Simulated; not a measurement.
# Structural relaxation of random alloy of the diamond Si-Ge line, x = 0.625 (64 atoms), part 2 of 2

How does random alloy of the diamond Si-Ge line, x = 0.625 (64 atoms) relax, and what do bonds, charges and levels look like afterwards?

Kohn-Sham DFT, PBE, PAW (set soft_2), plane waves.

The cell: 40 Ge and 24 Si. The host structure and its lattice constant were typed by rule, without a check against the phase diagram. Only the Γ point is sampled in the main run, in a cell whose shortest periodic width is 11 Å.

So far. Step 3 (Cell and atoms relaxed): The relaxation changed the energy by -16.7 meV/atom, and atoms moved by 0.06 Å r.m.s., 0.095 Å at most. Step 6 (K-mesh 2×2×2): Forces differ from those of the single point at the relaxed geometry by 14 meV/Å r.m.s.; the energy by -120 meV/atom, the pressure by -0.24 GPa and the gap by +0.0058 eV. It took 4 min and 9 cycles; the reference's time can't be set against it, since the two runs asked for unlike analyses.

### 7. Functional HSE06

HSE06 mixes in a quarter of exact exchange at short range, which counters self-interaction, at a higher cost.

This step: Kohn-Sham DFT, HSE06, PAW (set soft_2), plane waves.

File input.yaml:

```yaml
crystal:
  lattice:
    - [11.29005, -0.00064, -0.0007]
    - [-0.00064, 11.28959, 0.0004]
    - [-0.0007, 0.0004, 11.28793]
  atoms:
    [... the 64 atom lines of step 5 ...]
kpoints:
  mp_grid: { grid: [1, 1, 1] }
hamiltonian:
  xc: hse06
scf:
  occupations: { method: fermi_dirac, width: 0.025 }
output:
  forces: true
  stress: true
  populations: true
  dos:
    method: { smearing: { sigma: 0.08 } }
    de: 0.05
    projected: { site_lists: { Ge: [Ge], Si: [Si] } }
  eigenvalues: true
```

Launch:

```console
$ dft run input.yaml --threads 4 --pin off --max-ram 8192MiB --backend cpu --events-out ev --progress --plain --runs-dir out
```

It took 7.2 min on 4 threads of Arm Neoverse V1, shared host; peak memory 4.3 GiB; 28 min of CPU time.

The program notes that the exchange threshold is loose for the stress and the SCF threshold is loose for the stress.

Geometry and reference: those of the single point at the relaxed geometry.

Forces differ from those of the single point at the relaxed geometry by 31 meV/Å r.m.s.; the pressure by -2.1 GPa and the gap by +0.69 eV. It took 7.2 min and 26 cycles; the reference's time can't be set against it, since the two runs asked for unlike analyses.

The run gave:

```
free energy                                      : -187097.1056 eV
free energy per atom                             : -2923.3923 eV/atom
SCF cycles                                       : 26
pressure                                         : -2.15 GPa
r.m.s. force component                           : 0.03086 eV/Å
longest force                                    : 0.07502 eV/Å
Fermi energy                                     : 7.555 eV
gap (highest filled to lowest empty level) : 1.099 eV
spilling of the projection                       : 0.002654
```

Length of the force by element:

```
element  coordination  atoms  mean length of the force (eV/Å)  spread   least    most
     Ge           all     40                           0.0502  0.0184  0.0043   0.075
     Si           all     24                           0.0488  0.0219  0.0053  0.0693
```

Löwdin charges by element (they lack the spilled electrons, 0.027 e an atom on average):

```
element  coordination  atoms  mean charge (e)  spread    least    most
     Ge           all     40          -0.0018  0.0162  -0.0308  0.0259
     Si           all     24           0.0756  0.0165   0.0503   0.106
```

Charge against the make-up of the first shell:

```
Ge neighbours of Si  atoms  mean charge (e)
                  1      3            0.052
                  2     13            0.068
                  3      3            0.085
                  4      5            0.104
```

Density of states as counts of states in windows of 1 eV (from the Fermi level), total and the larger projections:

```
from (eV)  to (eV)  total  Ge p  Si p  Ge s  Si s
      -10       -9   36.0   7.8   5.2  14.6   8.2
       -9       -8    8.0   3.2   2.1   1.6   1.0
       -8       -7   17.2   4.9   3.6   5.9   2.7
       -7       -6    6.8   2.3   1.3   1.1   2.1
       -6       -5    8.1   2.0   1.9   2.7   1.4
       -5       -4   51.9  29.4  18.8   1.7   1.6
       -4       -3   12.0   7.5   4.4   0.0   0.0
       -3       -2   44.3  26.0  17.9   0.0   0.0
       -2       -1   19.7  15.0   4.5   0.0   0.0
       -1        0    6.0   4.1   1.8   0.0   0.0
        0        1   20.3   5.4   4.3   5.8   2.7
        1        2   13.8   5.3   2.9   3.0   1.9
        2        3   33.5  13.7   8.9   4.5   2.7
        3        4   24.4   9.6   6.2   1.4   1.3
```

Between -26 and -10 eV lie 46 more states.

The stored curve holds about 256 of the 656 electrons; the rest, give or take the few that broadening carries across the Fermi level, lie in deeper levels below its range.

The levels nearest the highest filled one (over half full), pooled over k-points and spins:

```
level less the highest filled one (eV)  occupation
                                 -1.30           2
                                 -1.27           2
                                 -1.25           2
                               -0.0132           2
                               -0.0088           2
                                     0           2
                                  1.10           0
                                  1.16           0
                                  1.20           0
                                  1.26           0
                                  1.26           0
                                  1.31           0
```

### 8. Functional r2SCAN (500 eV)

The meta-GGA r2SCAN uses the kinetic energy density as well as the density and its gradient. Besides, the cutoff goes from 420 to 500 eV.

This step: Kohn-Sham DFT, r2SCAN, PAW (set soft_2), plane waves.

Edit input.yaml of step 7 so:

```diff
@@ -10,3 +10,3 @@
 hamiltonian:
-  xc: hse06
+  xc: r2scan
 scf:
```

Wall time 57 s (4 threads); peak memory 4.2 GiB; 3.7 min of CPU time.

Geometry and reference: those of the single point at the relaxed geometry.

Forces differ from those of the single point at the relaxed geometry by 35 meV/Å r.m.s.; the pressure by -2.4 GPa and the gap by +0.27 eV. It took 57 s and 8 cycles; the reference's time can't be set against it, since the two runs asked for unlike analyses.

### 9. Functional PBEsol

PBEsol restores the gradient expansion of exchange for slowly varying densities and usually gives shorter bonds in solids than PBE.

This step: Kohn-Sham DFT, PBEsol, PAW (set soft_2), plane waves.

Edit input.yaml of step 8 so:

```diff
@@ -10,3 +10,3 @@
 hamiltonian:
-  xc: r2scan
+  xc: pbesol
 scf:
```

The job ended after 23 s (4 threads; peak memory 1.8 GiB; 88 s of CPU time).

Geometry and reference: those of the single point at the relaxed geometry.

Forces differ from those of the single point at the relaxed geometry by 24 meV/Å r.m.s.; the pressure by -2.5 GPa and the gap by -0.075 eV.

### 10. All settings compared

Differences are against the single point at the relaxed geometry (Kohn-Sham DFT, PBE, PAW (set soft_2), plane waves), whose r.m.s. force component is 8.7e-4 eV/Å. Energies are set beside the reference only for runs with its functional, potentials and electron count. Times are for 4 threads of Arm Neoverse V1, shared host. The reference's time includes grids, which some other runs skip.

```
                       run  Δ force, r.m.s. (meV/Å)  Δ energy (meV/atom)  Δ pressure (GPa)  Δ gap (eV)  cycles     time  host memory (GiB)
                 reference                        -                    -                 -           -       9     25 s                1.8
              k-mesh 2×2×2                     13.5                 -120            -0.239      0.0058       9    4 min                6.3
          functional HSE06                     30.8                    -             -2.14       0.691      26  7.2 min                4.3
functional r2SCAN (500 eV)                     35.3                    -             -2.38       0.266       8     57 s                4.2
         functional PBEsol                     24.4                    -             -2.48     -0.0754       9     23 s                1.8
```

### 11. Outcome

```
energy change in the relaxation                  : -16.75 meV/atom
r.m.s. displacement                              : 0.06 Å
largest displacement                             : 0.095 Å
free energy per atom                             : -2922.6528 eV/atom
density                                          : 4.131 g/cm³
pressure                                         : -0.008064 GPa
r.m.s. force component                           : 0.00087 eV/Å
gap (highest filled to lowest empty level) : 0.4085 eV
wall time of the 7 DFT runs                      : 14 min
```

Relaxation lowers the energy by 16.7 meV/atom and moves atoms by 0.06 Å r.m.s.; the r.m.s. force component goes from 0.37 to 8.7e-4 eV/Å. Displacements are taken in the final cell, so they leave out its strain. By the final cutoffs no bond was broken or made. The cell shrank by 0.3 % in volume. From the first step to the last the energy fell by 1.072 eV, across changes of basis, and the largest move was 0.10 Å (Si39, with 1 other atom within 2 % of it). The Si-Si bonds change most in mean length: from 2.448 Å (spread 0.033) to 2.391 Å (spread 0.008). With the cutoffs above, all Ge atoms have 4 and all Si atoms have 4 bonded neighbours. The highest filled and lowest empty levels differ by 0.408 eV (at Γ alone); a semilocal functional tends to put such gaps too low.

Among the changes of functional, dispersion, potentials or spin set against this reference, functional r2SCAN (500 eV) moves the forces most, by 35 meV/Å r.m.s. The gap changes by +0.69 eV with HSE06.

[Logs are printed without paths, hosts, clocks, repeated set-up lines and the standing remarks that a program may print on its own settings, such as how far it seeks lower states.]

[Hosts, paths, dates, database ids (printed as entryN), source tags and the programs' standing remarks are cut or masked in the printed files.]
